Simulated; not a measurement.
Entries from a set of simulations; values are calculated unless marked as measured.

```cif
data_kbr
_symmetry_space_group_name_H-M 'F-43m'
_symmetry_Int_Tables_number 216
_cell_length_a 7.3105
_cell_length_b 7.3105
_cell_length_c 7.3105
_cell_angle_alpha 90.000
_cell_angle_beta 90.000
_cell_angle_gamma 90.000
_cell_volume 390.70
loop_
_atom_site_label
_atom_site_type_symbol
_atom_site_symmetry_multiplicity
_atom_site_Wyckoff_symbol
_atom_site_fract_x
_atom_site_fract_y
_atom_site_fract_z
_atom_site_occupancy
K1 K 4 a 0.00000 0.00000 0.00000 1
Br1 Br 4 d 0.25000 0.25000 0.75000 1
_calc_subject 'KBr (model cell, started as zinc blende): from the cell to its phonons'
_calc_method 'DFT PBEsol, scalar-relativistic, plane waves, PAW'
_calc_program 'unnamed code'
_calc_settings_of_one_run 'cutoff 420 eV, 8×8×8 k-mesh, 4×4×4 q-mesh, fixed occupations'
_calc_cost '2 runs, 2.9 min in all on 4 threads of Intel Xeon Platinum 8259CL at 2.50GHz (Skylake/Cascade Lake), shared host (the runs of this entry)'
_calc_notes 'The structure was built from a prototype and need not be the compound’s stable phase. The program’s warnings: phonon interpolation lacks quadrupole term. The program warns that the interpolation holds no quadrupole term, so branches close to Γ can be off in this crystal. The starting cell was built on a prototype and not taken from a measurement, so the phase need not exist. With the macroscopic field of the longitudinal modes the top of the zone-centre spectrum lies at 155 cm⁻¹, against 119 cm⁻¹ without it. Averaged over orientations, the strongest Raman line at 532 nm and 300 K is at 119 cm⁻¹, among the modes without the field; their longitudinal partners can be Raman active too. These are harmonic frequencies at zero temperature: anharmonic shifts, linewidths and thermal expansion are left out.'
_calc_space_group_within_0p01_a 'F-43m'
_calc_volume_per_atom '48.8 Å³'
_calc_gap_on_the_k_mesh '4.34 eV'
_calc_highest_optical_mode_at_the_zone_centre_no_lo_to_term '119 cm⁻¹'
_calc_top_of_the_zone_centre_spectrum_with_the_field '155 cm⁻¹'
_calc_lowest_optical_zone_centre_mode '119 cm⁻¹'
_calc_mean_high_frequency_dielectric_constant '2.08'
_calc_mean_static_dielectric_constant '3.52'
_calc_largest_born_charge_third_of_the_trace '1.03 e'
_calc_lowest_mode_on_the_q_mesh_acoustic_modes_at_gamma_apart '12.1 cm⁻¹'
_calc_highest_frequency_on_the_path_or_at_a_solved_wavevector '155 cm⁻¹'
_calc_zero_point_energy_per_atom '15.5 meV'
_calc_heat_capacity_at_300_k '24.5 J/(mol atoms K)'
_calc_vibrational_entropy_at_300_k '53.3 J/(mol atoms K)'
_calc_debye_temperature_second_moment '175 K'
_calc_imaginary_modes_on_the_4x4x4_q_mesh 'none'
```

[Logs are printed without paths, hosts, clocks, repeated set-up lines and the standing remarks that a program may print on its own settings, such as how far it seeks lower states.]

[Hosts, paths, dates, database ids (printed as entryN), source tags and the programs' standing remarks are cut or masked in the printed files.]
